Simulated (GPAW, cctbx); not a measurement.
## Reading charge transfer from structure factors

Rb3SrAlTe4, P-43m (no. 215), a = 8.0003 Å, b = 8.0003 Å, c = 8.0003 Å, α = 90.00°, β = 90.00°, γ = 90.00°.

| atom | mult. | x | y | z |
| --- | --- | --- | --- | --- |
| Te1 | 4 | 0.7950 | 0.2050 | 0.7950 |
| Sr1 | 1 | 1/2 | 1/2 | 1/2 |
| Rb1 | 3 | 1/2 | 0 | 0 |
| Al1 | 1 | 0 | 0 | 0 |

The start was made by putting kin elements into a known structure type; the compound need not exist, or be stable, in this form.

Absolute values of the static structure factors of the conventional cell from DFT (PBE, GPAW) against free spherical atoms, in electrons:

```
hkl  d (Å)  free atoms  crystal
010  8.000       67.50    68.22
011  5.657       27.39    27.02
111  4.619      206.97   207.97
020  4.000       14.82    15.43
021  3.578       33.10    33.38
121  3.266       88.25    88.36
022  2.829      254.93   254.86
122  2.667       63.19    63.08
030  2.667      118.44   118.40
031  2.530       25.12    25.03
```

**Question.** Which way does charge move, and which reflections show it best?

Project each element's phase sum on the total phase. At low angle |F| should rise if density moves to atoms that scatter in phase and fall if it moves to atoms that scatter against it.

| hkl | Te in phase | Sr in phase | Rb in phase | Al in phase | change (e) | (%) |
| --- | --- | --- | --- | --- | --- | --- |
| 010 | +1.1 | -1.0 | +1.0 | +1.0 | +0.72 | +1.1 |
| 011 | +0.3 | +1.0 | -1.0 | +1.0 | -0.37 | -1.4 |
| 111 | +2.8 | +0.6 | +1.7 | -0.6 | +0.99 | +0.5 |
| 020 | +3.4 | -1.0 | -3.0 | -1.0 | +0.61 | +4.1 |
| 021 | +0.9 | +1.0 | -1.0 | -1.0 | +0.28 | +0.8 |
| 121 | +2.0 | 0.0 | 0.0 | 0.0 | +0.11 | +0.1 |
| 022 | +2.9 | +1.0 | +3.0 | +1.0 | -0.07 | 0.0 |
| 122 | +1.3 | -0.7 | +0.7 | +0.7 | -0.12 | -0.2 |

Low-angle reflections that set elements apart and change by more than 0.05 e: 010, 011, 111, 020, 021, 121 and 122. The real-space density gives Voronoi charges Te -0.42, Sr +0.91, Rb +0.18, Al +0.23 e. The signs that these charges predict hold for 010, 011, 111, 020 and 121 and fail for 021 and 122, so the simple rule can't give the direction here. The reflections see the density near the nuclei and the atoms' change of size and shape; Voronoi cells count what crosses the midplanes.

Wall times of the underlying runs (Rb3SrAlTe4), on shared hosts:

| program | run | level | atoms | k-mesh | cutoff | hardware | wall time |
| --- | --- | --- | --- | --- | --- | --- | --- |
| GPAW | relaxation | PBE | 9 | 3×3×3 | 570 eV | 4 MPI ranks of Intel Xeon Platinum 8581C at 2.30GHz (Emerald Rapids) | 3.3 min |
| GPAW | SCF and density | PBE | 9 | 3×3×3 | 450 eV | 4 MPI ranks of Intel Xeon Platinum 8581C at 2.30GHz (Emerald Rapids) | 15 s |
| cctbx | structure factors | – | – | – | – | 1 thread of Intel Xeon Platinum 8581C at 2.30GHz (Emerald Rapids) | 0.2 s |

Each time is that of one step. Some steps read the files of earlier runs, which need not all be listed here.

[Outputs are excerpts: Python notices, other lines and further rows are left out; steps that failed or that the build refused (PBEsol, TPSS) are not shown.]

[Logs are printed without paths, hosts, clocks, repeated set-up lines and the standing remarks that a program may print on its own settings, such as how far it seeks lower states.]
